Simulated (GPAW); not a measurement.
## Collinear magnetic orders of 1 ML Cr on Ru(0001), fcc site, 3 substrate layers with GPAW

A self-consistent run ends on one state, which hangs on the start. Several orders of 1 ML Cr on Ru(0001), fcc site, 3 substrate layers are started in GPAW and their energies compared.

Main program and level: GPAW 26.7.0; PBE; plane waves with GPAW's PAW setups, scalar-relativistic.

### 1. Set-up

The cell holds 4 atoms: 3 Ru and 1 Cr. Cell: a = 2.706 Å, b = 2.706 Å, c = 20.401 Å, α = 90.0°, β = 90.0°, γ = 120.0°. pseudomorphic film on the substrate's lattice, hard-sphere layer spacings, unrelaxed, 14 A of vacuum. Vacuum lies along c.

### 2. Run 1 (ferro +)

Parallel moments need no larger cell; this start tests for a ferromagnetic state only.

Input file order1.py:

```python
import json
import numpy as np
from ase import Atoms
from ase.parallel import paropen, parprint
from gpaw import GPAW

atoms = Atoms(['Ru', 'Ru', 'Ru', 'Cr'],
    cell=[[2.7058, 0.0, 0.0],
         [-1.3529, 2.343292, 0.0],
         [0.0, 0.0, 20.401266]],
    scaled_positions=[[0.0, 0.0, 0.343116],
         [0.666667, 0.333333, 0.448058],
         [0.0, 0.0, 0.553],
         [0.333333, 0.666667, 0.656884]],
    pbc=True,
    magmoms=[0.0, 0.0, 0.0, 2.5])
atoms.calc = GPAW(mode={'name': 'pw', 'ecut': 500},
    xc='PBE',
    kpts={'size': (14, 14, 1), 'gamma': True},
    occupations={'name': 'fermi-dirac', 'width': 0.05},
    convergence={'density': 1e-05, 'energy': 1e-05},
    maxiter=250,
    symmetry={'tolerance': 1e-4},
    txt='order1.txt')
e = atoms.get_potential_energy(force_consistent=True)
res = {'free_energy': e, 'energy_sigma0': atoms.get_potential_energy(), 'fermi_energy': atoms.calc.get_fermi_level()}
res['moments'] = atoms.get_magnetic_moments().tolist()
res['total'] = atoms.get_magnetic_moment()
parprint('site moments (muB):', np.round(res['moments'], 3))
parprint(f"total moment: {res['total']:.3f} muB")
parprint(f'free energy: {e:.6f} eV')
atoms.calc.write('order1.gpw')
with paropen('results.json', 'w') as f:
    json.dump(res, f)
```

Launch:

```sh
> OMP_NUM_THREADS=1 mpirun -n 4 gpaw python order1.py > order1.log
```

Numbers of over 12 decimals in the logs are rounded to 6 here.

The program printed:

```text
site moments (muB): [-0. -0.  0. -0.]
total moment: -0.000 muB
free energy: -35.049754 eV

--- order1.txt ---
Input parameters:
  mode=PW(ecut=500),
  convergence={'density': 1e-05, 'energy': 1e-05},
  kpts=MonkhorstPack(size=(14, 14, 1), gamma=True),
  maxiter=250,
  occupations=Occupations(name='fermi-dirac', width=0.05),
  symmetry=Symmetry(tolerance=0.0001),
  xc=XC(name='PBE')

Diagonalizing LCAO Hamiltonian
Converting LCAO to pw mode

        Cr

       Ru

           Ru

       Ru

Atoms  # Å, Bohr magnetons
|   | symbol |         x |        y |         z |    initial magnetic moments |
|---|--------|-----------|----------|-----------|-----------------------------|
| 0 |     Ru |  0.000000 | 0.000000 |  7.000001 | ( 0.0000,  0.0000,  0.0000) |
| 1 |     Ru |  1.352901 | 0.781097 |  9.140950 | ( 0.0000,  0.0000,  0.0000) |
| 2 |     Ru |  0.000000 | 0.000000 | 11.281900 | ( 0.0000,  0.0000,  0.0000) |
| 3 |     Cr | -0.000001 | 1.562195 | 13.401265 | ( 0.0000,  0.0000,  2.5000) |

Unit cell  # Å
| periodic |         x |        y |         z |   lengths |     angles |
|----------|-----------|----------|-----------|-----------|------------|
|      yes |  2.705800 | 0.000000 |  0.000000 |  2.705800 |  90.000000 |
|      yes | -1.352900 | 2.343292 |  0.000000 |  2.705800 |  90.000000 |
|      yes |  0.000000 | 0.000000 | 20.401266 | 20.401266 | 119.999995 |

Number of symmetries: 6

BZ-sampling:
  Number of BZ points: 196
  Number of IBZ points: 24

  Monkhorst-Pack size: [14, 14, 1]
  Monkhorst-Pack shift: [0.035714, 0.035714, 0.0]

K-points  # in reciprocal-cell coordinates
|     |                                coordinates |     weight |
|-----|--------------------------------------------|------------|
|   0 | (  0.00000000,   0.00000000,   0.00000000) | 0.00510204 |
|   1 | (  0.07142857,   0.00000000,   0.00000000) | 0.03061224 |
|   2 | (  0.14285714,  -0.07142857,   0.00000000) | 0.03061224 |
|   3 | (  0.14285714,   0.00000000,   0.00000000) | 0.03061224 |
|   4 | (  0.21428571,  -0.07142857,   0.00000000) | 0.06122449 |
|   5 | (  0.21428571,   0.00000000,   0.00000000) | 0.03061224 |
|   6 | (  0.28571429,  -0.14285714,   0.00000000) | 0.03061224 |
|   7 | (  0.28571429,  -0.07142857,   0.00000000) | 0.06122449 |
|   8 | (  0.28571429,   0.00000000,   0.00000000) | 0.03061224 |
|   9 | (  0.35714286,  -0.14285714,   0.00000000) | 0.06122449 |
| ... |                                            |            |
|  23 | (  0.50000000,   0.50000000,   0.00000000) | 0.01530612 |

Plane wave coefficients: 3323
Cutoff: 500.0 eV

Spin-components: 2 (collinear spins)
Bands:           38
Projectors:      24
Spin-degeneracy: 1
Datatype:        complex128

Parallelization:
  kpt:    4
  domain: 1
  band:   1

Density:
  Valence electrons: 54.0
  Components: 2
  Grid points: [ 14  14 108]
  Charge: 0.0  # |e|

Potential:
  Grid points: [ 14  14 108]

species:
  Ru:
    name:    Ruthenium
    Z:       44.0
    valence: 16
    core:    28
    charge:  0.0  # [|e|]
    compensation charges:
      type: gauss
      rc: 0.39  # [Å]
      lmax: 2
    cutoffs:
      filter: 2.16  # [Å]
      core: 1.30  # [Å]
    projectors
    | kind |    occ | energy [eV] | rcut [Å] |
    |------|--------|-------------|----------|
    |   4s |  2.000 |     -76.316 |    1.281 |
    |   5s |  1.000 |      -4.236 |    1.281 |
    |   4p |  6.000 |     -46.423 |    1.286 |
    |   5p |  0.000 |      -0.913 |    1.286 |
    |   4d |  7.000 |      -5.203 |    1.254 |
    |    d |        |      22.008 |    1.254 |

    Using partial waves for Ru as LCAO basis

  Cr:
    name:    Chromium
    Z:       24.0
    valence: 6
    core:    18
    charge:  0.0  # [|e|]
    compensation charges:
      type: gauss
      rc: 0.35  # [Å]
      lmax: 2
    cutoffs:
      filter: 2.14  # [Å]
      core: 3.04  # [Å]
    projectors
    | kind |    occ | energy [eV] | rcut [Å] |
    |------|--------|-------------|----------|
    |   4s |  1.000 |      -4.007 |    1.164 |
    |   4p |  0.000 |      -0.989 |    1.217 |
    |   3d |  5.000 |      -2.913 |    1.111 |
    |    s |        |      23.205 |    1.164 |
    |    p |        |      26.223 |    1.217 |
    |    d |        |      24.299 |    1.111 |

    Using partial waves for Cr as LCAO basis

Reference energy: -398317.752398  # eV

eigensolver:
  PPCG
  Converge bands: occupied
  niter=2

density mixing:
  MSR1-Mixer
  Pratt-step length: 0.05
  Maximum mixing coefficient: 0.75
  Old densities: 10
  SVD Regularization: 0.005
  Good broyden scale: 1.0
  Trust region scale: 1.0
  Backstep threshold: 4.0
  History deletion threshold: 6.0
  Fourier metric: weight=20.0, sigma=0.015

occupation numbers:
  Fermi-Dirac:
    width: 0.0500  # eV

poisson solver:
  ecut: 4000.0  # eV

xc functional:
  name: PBE with 2 nearest neighbor stencil

convergence criteria:
- Maximum integral of absolute [dens]ity change: 1e-05 electrons / valence electron
- Maximum [total energy] change in last 3 cyles: 1e-05 eV / valence electron
- Maximum integral of absolute [eigenst]ate change: 4e-08 eV^2 / valence electron
maximum number of iterations: 250

SCF iterations
|iter     |      energy | eigst |  dens |  magmom |
|---------|-------------|-------|-------|---------|
|iter:   1|       0s |  -53.398074 | +0.21 |       |  +2.4866|
|iter:   2|       3s | -144.422039 | +0.50 | -0.57 |  +2.3813|
|iter:   3|       5s |  -45.514876 | +0.13 | -0.39 |  +2.3813|
|iter:   4|       8s |  -38.733417 | +0.10 | -0.65 |  +2.3706|
|iter:   5|      10s |  -37.088421 | -1.56 | -0.85 |  +2.2765|
|iter:   6|      13s |  -39.134103 | -1.44 | -0.99 |  +2.1557|
|iter:   7|      15s |  -36.947437 | -1.71 | -0.88 |  +2.0179|
|iter:   8|      18s |  -35.344053 | -1.40 | -1.07 |  +1.9114|
|iter:   9|      20s |  -35.132738 | -2.34 | -1.30 |  +1.8667|
|iter:  10|      23s |  -35.668295 | -2.19 | -1.41 |  +1.7056|
[... 39 iterations left out ...]
|iter:  50|     122s |  -35.023118c| -5.45 | -3.07 |  -0.0112|
|iter:  51|     125s |  -35.023363c| -6.16 | -3.76 |  -0.0047|
|iter:  52|     127s |  -35.023162c| -6.65 | -3.15 |  -0.0045|
|iter:  53|     130s |  -35.023125c| -6.81 | -3.78 |  -0.0005|
|iter:  54|     132s |  -35.023137c| -7.10 | -3.87 |  +0.0021|
|iter:  55|     135s |  -35.023132c| -7.87c| -4.24 |  +0.0012|
|iter:  56|     137s |  -35.023134c| -7.92c| -4.55 |  +0.0001|
|iter:  57|     140s |  -35.023133c| -7.53c| -4.50 |  -0.0000|
|iter:  58|     141s |  -35.023132c| -7.66c| -4.62 |  -0.0003|
|iter:  59|     142s |  -35.023133c| -8.37c| -5.20c|  -0.0002|

Converged in 59 steps
Energy contributions relative to reference atoms: (reference = -398317.752398)

Energy contributions:
  Kinetic:         -38.870017
  Coulomb:          19.873185
  Zero:             -0.411741
  External:          0.000000
  Xc:              -15.587939
  Entropy:          -0.053243
  Spinorbit:         0.000000
  ----------------------------
  Free energy:     -35.049754
  Extrapolated:    -35.023133

dipole moment: (-8.595738, -16.868069, 0.020720)  # |e|*Ang

Total magnetic moment: (0.000000, 0.000000, -0.000211)

Local magnetic moments
|        x |        y |         z |
|----------|----------|-----------|
| 0.000000 | 0.000000 | -0.000004 |  # Ru   0
| 0.000000 | 0.000000 | -0.000087 |  # Ru   1
| 0.000000 | 0.000000 |  0.000010 |  # Ru   2
| 0.000000 | 0.000000 | -0.000106 |  # Cr   3

Fermi level: 2.384
Eigenvalues  # (at kpt = [0.000, 0.000, 0.000])
| band index |      eig [eV] | occ [0-1] |      eig [eV] | occ [0-1] |
|------------|---------------|-----------|---------------|-----------|
|          0 |       -70.816 |     1.000 |       -70.816 |     1.000 |
|        ... |               |           |               |           |
|         21 |         0.346 |     1.000 |         0.346 |     1.000 |
|         22 |         0.412 |     1.000 |         0.412 |     1.000 |
|         23 |         0.412 |     1.000 |         0.412 |     1.000 |
|         24 |         1.521 |     1.000 |         1.521 |     1.000 |
|         25 |         1.558 |     1.000 |         1.558 |     1.000 |
|         26 |         1.558 |     1.000 |         1.558 |     1.000 |
|         27 |         2.228 |     0.958 |         2.228 |     0.958 |
|         28 |         2.228 |     0.958 |         2.228 |     0.958 |
|         29 |         2.403 |     0.407 |         2.403 |     0.408 |
|         30 |         2.929 |     0.000 |         2.929 |     0.000 |
|         31 |         2.929 |     0.000 |         2.929 |     0.000 |
|         32 |         3.266 |     0.000 |         3.266 |     0.000 |
|         33 |         3.266 |     0.000 |         3.266 |     0.000 |
|         34 |         3.428 |     0.000 |         3.428 |     0.000 |
|         35 |         3.888 |     0.000 |         3.888 |     0.000 |
|         36 |         3.888 |     0.000 |         3.888 |     0.000 |
|         37 |         7.032 |     0.000 |         7.032 |     0.000 |

No gap
No difference between direct/indirect transitions
```

Elapsed: 2.5 min, on 4 MPI ranks of Arm Neoverse V1, shared host; peak memory 0.94 GiB; 9.9 min of CPU time.

Spin moment in the augmentation sphere by atom:

| atom | spin moment in the augmentation sphere (μB) |
| --- | --- |
| Ru1 | 0.0000 |
| Ru2 | -0.0001 |
| Ru3 | 0.0000 |
| Cr4 | -0.0001 |

Read from the output:

| Property | Result |
| --- | --- |
| final state | non-magnetic |

After 59 cycles the seed has died away: no moment is left.

(Part 1 of 2 ends here.)

[Logs and program files are shortened in this print: banners, set-up blocks, solver, clock and traceback lines can be left out without a mark of their own.]

[Logs are printed without paths, hosts, clocks, repeated set-up lines and the standing remarks that a program may print on its own settings, such as how far it seeks lower states.]

[Hosts, paths, dates, database ids (printed as entryN), source tags and the programs' standing remarks are cut or masked in the printed files.]

[Where a cell is said to come from a database of computed structures, the database is the Materials Project.]
